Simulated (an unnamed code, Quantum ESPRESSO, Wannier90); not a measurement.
# straight Re chain, spacing 2.43 Å: Wannier functions and conductance, part 4 of 6

How many channels does the wire offer, and does a small Wannier basis get them right? The wire: straight Re chain, spacing 2.43 Å.

Quantum ESPRESSO 7.5 and Wannier90 3.1.0; plane-wave DFT, PBEsol, GBRV ultrasoft pseudopotentials; cross-check by the unnamed code with PAW datasets.

So far. Step 2 (Self-consistent run): The run needed 10 iterations to bring the estimated error under 1e-07 Ry. Step 6 (Localisation, bands and conductance, with dis_win_max − …): The outer window must hold at least num_wann states at every k: widen it, with enough bands computed to fill it.

## 9. Localisation, bands and conductance

Level of this step: maximally localised Wannier functions and ballistic conductance; plane-wave DFT, PBEsol, GBRV ultrasoft pseudopotentials (Wannier90).

After disentangling and localising, transport_mode = bulk builds principal layers from hoppings within dist_cutoff and counts open channels.

File wan.win:

```
num_wann = 9
num_bands = 36
num_iter = 200
num_print_cycles = 20
conv_tol = 1e-8
conv_window = 5
guiding_centres = true
dis_num_iter = 1500
dis_conv_tol = 1e-8
dis_win_min = -13.3401
dis_win_max = 17.6599
dis_froz_max = -0.8401
search_shells = 120
fermi_energy = -2.3401

transport = true
transport_mode = bulk
one_dim_axis = z
dist_cutoff = 16.91
dist_cutoff_mode = one_dim
tran_win_min = -4.0
tran_win_max = 2.0
tran_energy_step = 0.02

bands_plot = true
bands_num_points = 96
begin kpoint_path
G 0.0 0.0 0.0 Z 0.0 0.0 0.5
end kpoint_path

begin projections
Re:s;p;d
end projections

begin unit_cell_cart
ang
  8.0000000000 0.0000000000 0.0000000000
  0.0000000000 8.0000000000 0.0000000000
  0.0000000000 0.0000000000 2.4300000000
end unit_cell_cart

begin atoms_frac
  Re 0.0000000000 0.0000000000 0.0000000000
end atoms_frac

mp_grid = 1 1 14
begin kpoints
  0.0 0.0 0.0000000000
  0.0 0.0 0.0714285714
  0.0 0.0 0.1428571429
  0.0 0.0 0.2142857143
  0.0 0.0 0.2857142857
  0.0 0.0 0.3571428571
  0.0 0.0 0.4285714286
  0.0 0.0 0.5000000000
  0.0 0.0 0.5714285714
  0.0 0.0 0.6428571429
  0.0 0.0 0.7142857143
  0.0 0.0 0.7857142857
  0.0 0.0 0.8571428571
  0.0 0.0 0.9285714286
end kpoints
```

The run is started by

```console
OMP_NUM_THREADS=1 wannier90.x wan > wan.run.log
```

The log of the run:

```text
[banner, memory and clock lines left out]
+---------------------------------------------------+
             |                                                   |
             |                   WANNIER90                       |
             |                                                   |
             +---------------------------------------------------+
             |                                                   |
             |        Welcome to the Maximally-Localized         |
             |        Generalized Wannier Functions code         |
             |                             |
             |                                                   |
             |                                                   |
             |  Wannier90 Developer Group:                       |
             |    Giovanni Pizzi    (EPFL)                       |
             |    Valerio Vitale    (Cambridge)                  |
             |    David Vanderbilt  (Rutgers University)         |
             |    Nicola Marzari    (EPFL)                       |
             |    Ivo Souza         (Universidad del Pais Vasco) |
             |    Arash A. Mostofi  (Imperial College London)    |
             |    Jonathan R. Yates (University of Oxford)       |
             |                                                   |
             |  For the full list of Wannier90 3.x authors,      |
             |  please check the code documentation and the      |
             |  README on the GitHub page of the code            |
             |                                                   |
             |                                                   |
             |                                                   |
             |  [ref] "Wannier90 as a community code:            |
             |        new features and applications",            |
             |        165902 (2020).                             |
             |            |
             |                                                   |
             |  in any publications arising from the use of      |
             |                                                   |
             |  [ref] "Maximally Localized Generalised Wannier   |
             |         Functions for Composite Energy Bands"     |
             |         N. Marzari and D. Vanderbilt              |
             |         Phys. Rev. B 56 12847 (1997)              |
             |                                                   |
             |  [ref] "Maximally Localized Wannier Functions     |
             |         for Entangled Energy Bands"               |
             |         I. Souza, N. Marzari and D. Vanderbilt    |
             |         Phys. Rev. B 65 035109 (2001)             |
             |                                                   |
             |                                                   |
             | Copyright (c) 1996-2020                           |
             |        The Wannier90 Developer Group and          |
             |        individual contributors                    |
             |                                                   |
             |      Release: 3.1.0        5th March    2020      |
             |                                                   |
             | This program is free software; you can            |
             | redistribute it and/or modify it under the terms  |
             | of the GNU General Public License as published by |
             | the Free Software Foundation; either version 2 of |
             | the License, or (at your option) any later version|
             |                                                   |
             | This program is distributed in the hope that it   |
             | will be useful, but WITHOUT ANY WARRANTY; without |
             | even the implied warranty of MERCHANTABILITY or   |
             | FITNESS FOR A PARTICULAR PURPOSE. See the GNU     |
             | General Public License for more details.          |
             |                                                   |
             | You should have received a copy of the GNU General|
             | Public License along with this program; if not,   |
             | write to the Free Software Foundation, Inc.,      |
             | 675 Mass Ave, Cambridge, MA 02139, USA.           |
             |                                                   |
             +---------------------------------------------------+
             +---------------------------------------------------+

 ******************************************************************************
 * -> Using CODATA 2006 constant values                                       *
 *    (                      *
 * -> Using Bohr value from CODATA                                            *
 ******************************************************************************

 Running in serial (with parallel executable)

                                    ------
                                    SYSTEM
                                    ------

                              Lattice Vectors (Ang)
                    a_1     8.000000   0.000000   0.000000
                    a_2     0.000000   8.000000   0.000000
                    a_3     0.000000   0.000000   2.430000

                   Unit Cell Volume:     155.52000  (Ang^3)

                        Reciprocal-Space Vectors (Ang^-1)
                    b_1     0.785398   0.000000   0.000000
                    b_2     0.000000   0.785398   0.000000
                    b_3     0.000000   0.000000   2.585673

 *----------------------------------------------------------------------------*
 |   Site       Fractional Coordinate          Cartesian Coordinate (Ang)     |
 +----------------------------------------------------------------------------+
 | Re   1   0.00000   0.00000   0.00000   |    0.00000   0.00000   0.00000    |
 *----------------------------------------------------------------------------*
                                ------------
                                K-POINT GRID
                                ------------

             Grid size =  1 x  1 x 14      Total points =   14

 *---------------------------------- MAIN ------------------------------------*
 |  Number of Wannier Functions               :                 9             |
 |  Number of Objective Wannier Functions     :                 9             |
 |  Number of input Bloch states              :                36             |
 |  Output verbosity (1=low, 5=high)          :                 1             |
[...]
Delta: O_D= -0.1621683E-01 O_OD= -0.4673054E-01 O_TOT= -0.6294738E-01 <-- DLTA
 Cycle:     40
[...]
Sum of centres and spreads ( -1.088689,  0.180116, -3.634104 )    13.51036125

     40    -0.235E-01     0.6239989220       13.5103612596       5.30  <-- CONV
        O_D=      0.0702685 O_OD=      2.9512151 O_TOT=     13.5103613 <-- SPRD
 Delta: O_D= -0.2866274E-02 O_OD= -0.2060308E-01 O_TOT= -0.2346935E-01 <-- DLTA
 Cycle:     60
[...]
Sum of centres and spreads ( -1.079839,  0.109131, -3.634216 )    13.09386512

     60    -0.112E-01     0.3360590784       13.0938651315       5.33  <-- CONV
        O_D=      0.0663512 O_OD=      2.5386363 O_TOT=     13.0938651 <-- SPRD
 Delta: O_D=  0.4069382E-04 O_OD= -0.1120835E-01 O_TOT= -0.1116765E-01 <-- DLTA
 Cycle:     80
[...]
Sum of centres and spreads ( -1.083275,  0.010495, -3.634315 )    12.92560200

     80    -0.724E-02     0.2443592982       12.9256020098       5.36  <-- CONV
        O_D=      0.0639736 O_OD=      2.3727508 O_TOT=     12.9256020 <-- SPRD
 Delta: O_D=  0.2771045E-03 O_OD= -0.7521404E-02 O_TOT= -0.7244299E-02 <-- DLTA
 Cycle:    100
[...]
Sum of centres and spreads ( -1.085029, -0.016333, -3.634221 )    12.86694163

    100    -0.130E-02     0.1460852687       12.8669416455       5.39  <-- CONV
        O_D=      0.0636390 O_OD=      2.3144250 O_TOT=     12.8669416 <-- SPRD
 Delta: O_D= -0.1295842E-03 O_OD= -0.1170850E-02 O_TOT= -0.1300434E-02 <-- DLTA

 Writing checkpoint file wan.chk... done

 Cycle:    120
[...]
Sum of centres and spreads ( -1.083952, -0.022616, -3.634249 )    12.85653219

    120    -0.209E-03     0.0456257409       12.8565322004       5.41  <-- CONV
        O_D=      0.0631018 O_OD=      2.3045528 O_TOT=     12.8565322 <-- SPRD
 Delta: O_D=  0.2905343E-04 O_OD= -0.2384157E-03 O_TOT= -0.2093623E-03 <-- DLTA
 Cycle:    140
[...]
Sum of centres and spreads ( -1.082996, -0.024291, -3.634252 )    12.85472619

    140    -0.500E-04     0.0207591173       12.8547262014       5.44  <-- CONV
        O_D=      0.0630420 O_OD=      2.3028066 O_TOT=     12.8547262 <-- SPRD
 Delta: O_D=  0.8470337E-05 O_OD= -0.5851890E-04 O_TOT= -0.5004856E-04 <-- DLTA
 Cycle:    160
[...]
Sum of centres and spreads ( -1.082672, -0.024623, -3.634248 )    12.85425457

    160    -0.171E-04     0.0173846483       12.8542545785       5.47  <-- CONV
        O_D=      0.0630653 O_OD=      2.3023116 O_TOT=     12.8542546 <-- SPRD
 Delta: O_D= -0.8590738E-05 O_OD= -0.8472882E-05 O_TOT= -0.1706362E-04 <-- DLTA
 Cycle:    180
[...]
Sum of centres and spreads ( -1.082516, -0.024603, -3.634250 )    12.85402283

    180    -0.104E-04     0.0096304069       12.8540228450       5.50  <-- CONV
        O_D=      0.0630490 O_OD=      2.3020963 O_TOT=     12.8540228 <-- SPRD
 Delta: O_D= -0.8004333E-06 O_OD= -0.9642853E-05 O_TOT= -0.1044329E-04 <-- DLTA
 Cycle:    200
[...]
Sum of centres and spreads ( -1.082403, -0.024471, -3.634250 )    12.85385499

    200    -0.895E-05     0.0084674898       12.8538549973       5.53  <-- CONV
        O_D=      0.0630673 O_OD=      2.3019101 O_TOT=     12.8538550 <-- SPRD
 Delta: O_D=  0.9360507E-05 O_OD= -0.1830908E-04 O_TOT= -0.8948574E-05 <-- DLTA

 Writing checkpoint file wan.chk... done

 Final State
[...]
WF centre and spread    2  ( -0.279612, -0.007951, -3.642081 )     1.75641131
  WF centre and spread    3  (  1.254539, -0.017622,  0.002097 )     1.66904065
  WF centre and spread    4  (  0.047938,  0.942484, -0.000419 )     1.47707616
  WF centre and spread    5  ( -0.165845, -0.031405,  0.003082 )     1.18793822
  WF centre and spread    6  (  0.067593, -0.000518, -0.004788 )     1.11512446
  WF centre and spread    7  ( -0.000335,  0.002742,  0.000391 )     1.08451417
  WF centre and spread    8  (  0.034433, -0.921228, -0.000380 )     1.46984549
  WF centre and spread    9  ( -0.062465,  0.054811,  0.000072 )     1.13955992
  Sum of centres and spreads ( -1.082403, -0.024471, -3.634250 )    12.85385499

         Spreads (Ang^2)       Omega I      =    10.488877630
        ================       Omega D      =     0.063067259
                               Omega OD     =     2.301910108
    Final Spread (Ang^2)       Omega Total  =    12.853854997

 Writing checkpoint file wan.chk... done

 *---------------------------------------------------------------------------*
 |                               PLOTTING                                    |
 *---------------------------------------------------------------------------*

 Translated centres
    translation centre in fractional coordinate:  0.000000  0.000000  0.000000
  WF centre     1  ( -1.978650, -0.045784,  0.007777 )
  WF centre     2  ( -0.279612, -0.007951, -1.212081 )
  WF centre     3  (  1.254539, -0.017622,  0.002097 )
  WF centre     4  (  0.047938,  0.942484, -0.000419 )
  WF centre     5  ( -0.165845, -0.031405,  0.003082 )
  WF centre     6  (  0.067593, -0.000518, -0.004788 )
  WF centre     7  ( -0.000335,  0.002742,  0.000391 )
  WF centre     8  (  0.034433, -0.921228, -0.000380 )
  WF centre     9  ( -0.062465,  0.054811,  0.000072 )

 Calculating interpolated band-structure

 *---------------------------------------------------------------------------*
 |                              TRANSPORT                                    |
 *---------------------------------------------------------------------------*

 Calculation of Quantum Conductance and DoS: bulk mode

 Maximum imaginary part of the real-space Hamiltonian:     0.106483

     Maximum real part of the real-space Hamiltonian at each lattice point
            Lattice point R           Max |H_ij(R)|
                  -8                     0.000000
                  -7                     0.002612
                  -6                     0.005875
                  -5                     0.004993
                  -4                     0.012353
                  -3                     0.083303
                  -2                     0.460638
                  -1                     2.060642
                   0                     4.641854
                   1                     2.060642
                   2                     0.460638
                   3                     0.083303
                   4                     0.012353
                   5                     0.004993
                   6                     0.005875
                   7                     0.002612
                   8                     0.000000

 Number of unit cells inside the principal layer:     7
 Number of Wannier Functions inside the principal layer:    63

 Calculating quantum conductance and density of states... done

 All done: wannier90 exiting
[key lines of the parts left out:]
|  Fermi energy (eV)                         :            -2.340             |
```

Read from the output:

* lead channels at the Fermi level, one spin: 6.000
* total spread: 12.85 Å²
* gauge-invariant spread: 10.49 Å²
* largest misfit to plane-wave levels between mesh points, inside the frozen window: 0.03261 eV

Per spin. Table of quantum conductance of the perfect wire, open channels by energy, zero at the Fermi level:

energy (eV), quantum conductance of the perfect wire, open channels and a bar from the least value:
```
   -4.000       1.00 
   -3.800       1.00 
   -3.600       1.00 
   -3.400       1.00 
   -3.200       1.00 
   -3.000       1.00 
   -2.800       3.00 ############
   -2.600       3.00 ############
   -2.400       3.00 ############
   -2.200       3.00 ############
   -2.000       3.00 ############
   -1.800       4.00 ##################
   -1.600       4.00 ##################
   -1.400       4.00 ##################
   -1.200       4.00 ##################
   -1.020       4.00 ##################
   -0.800       6.00 ##############################
   -0.600       6.00 ##############################
   -0.400       6.00 ##############################
   -0.200       6.00 ##############################
    0.000       6.00 ##############################
    0.200       6.00 ##############################
    0.400       6.00 ##############################
    0.600       6.00 ##############################
    0.800       4.00 ##################
    1.000       4.00 ##################
    1.200       4.00 ##################
    1.400       3.00 ############
    1.600       3.00 ############
    1.800       3.00 ############
    2.000       3.00 ############
```

Wannier functions:

```
no.     x (Å)      y (Å)      z (Å)  spread (Å²)
  1    -1.979   -0.04578   0.007777        1.954
  2   -0.2796  -0.007951     -3.642        1.756
  3     1.255   -0.01762   0.002097        1.669
  4   0.04794     0.9425   -4.19e-4        1.477
  5   -0.1658   -0.03141   0.003082        1.188
  6   0.06759   -5.18e-4  -0.004788        1.115
  7  -3.35e-4   0.002742    3.91e-4        1.085
  8   0.03443    -0.9212   -3.80e-4         1.47
  9  -0.06246    0.05481    7.20e-5         1.14
```

Electronic bands along the path, in eV, zero at the Fermi level; # counts the bands kept:

```
  point     #1     #2     #3     #4     #5     #6    #7    #8
      Γ  -5.41  -1.82  -0.83  -0.83   2.75   3.05  3.35  3.35
halfway  -1.26  -0.95  -0.95  -0.44  -0.13  -0.12  6.30  6.82
      Z  -2.95  -2.95   0.72   0.72   1.27   5.75  9.10  9.25
```

The electronic bands as a text plot (rows in eV, shown from -5.4 to 8.0 only):

```
    7.7 |                                 ********
    7.2 |                            ********
    6.6 |                        ********
    6.0 |                    ********
    5.5 |               *********                          ******
    4.9 |           *********                            **
    4.4 |      ********                                **
    3.8 |  ******                                   ***
    3.3 |***                                       *
    2.7 |*****                                   **
    2.1 |    *****                             **
    1.6 |        *****                       **
    1.0 |             ***                  **        ************
    0.5 |                ****            ** *********************
   -0.1 |                    ******************
   -0.7 |********************** ***** ****
   -1.2 |              *********    *****
   -1.8 |**************           **     ******
   -2.3 |                      ***             *******
   -2.9 |                    **                       ***********
   -3.5 |                 ***
   -4.0 |              ***
   -4.6 |          ****
   -5.1 |**********
         Γ                                                      Z
```

Bands and channels are those of the Wannier model: bands that were not projected, and all outside the frozen window, are missing or only approximate.

Disentanglement stopped at its cap on iterations, so these spreads are not final.

At least 1 of the functions sits far from every atom, off the bonds: the outer window has let in states of the vacuum, so the basis is not the atomic one that was projected.

## 10. Neighbour list from wannier90 -pp, with dist_cutoff = 2.92

A sensitivity test on the input.

wan_w.win is the input of step 9 with these lines changed:

```diff
@@ -18,3 +18,3 @@
 one_dim_axis = z
-dist_cutoff = 16.91
+dist_cutoff = 2.92
 dist_cutoff_mode = one_dim
```

The run is started by

```console
OMP_NUM_THREADS=1 wannier90.x -pp wan_w > wan_w.pp.log
```

## 11. Overlaps and projections

The follow-up step for that run.

File wan_w.p2w.in:

```
&inputpp
  prefix = 'nscf'
  outdir = './out'
  seedname = 'wan_w'
  write_mmn = .true.
  write_amn = .true.
  write_unk = .false.
/
```

The run is started by

```console
OMP_NUM_THREADS=1 mpirun -n 4 pw2wannier90.x -in wan_w.p2w.in > wan_w.p2w.out
```

(Part 4 of 6 ends here.)

[Logs are printed without paths, hosts, clocks, repeated set-up lines and the standing remarks that a program may print on its own settings, such as how far it seeks lower states.]

[Hosts, paths, dates, database ids (printed as entryN), source tags and the programs' standing remarks are cut or masked in the printed files.]

[Maps of the electrostatic potential energy from the unnamed code leave out the sawtooth potential of an applied field or a dipole correction, so their vacuum need not be flat; planar profiles and work functions include it.]
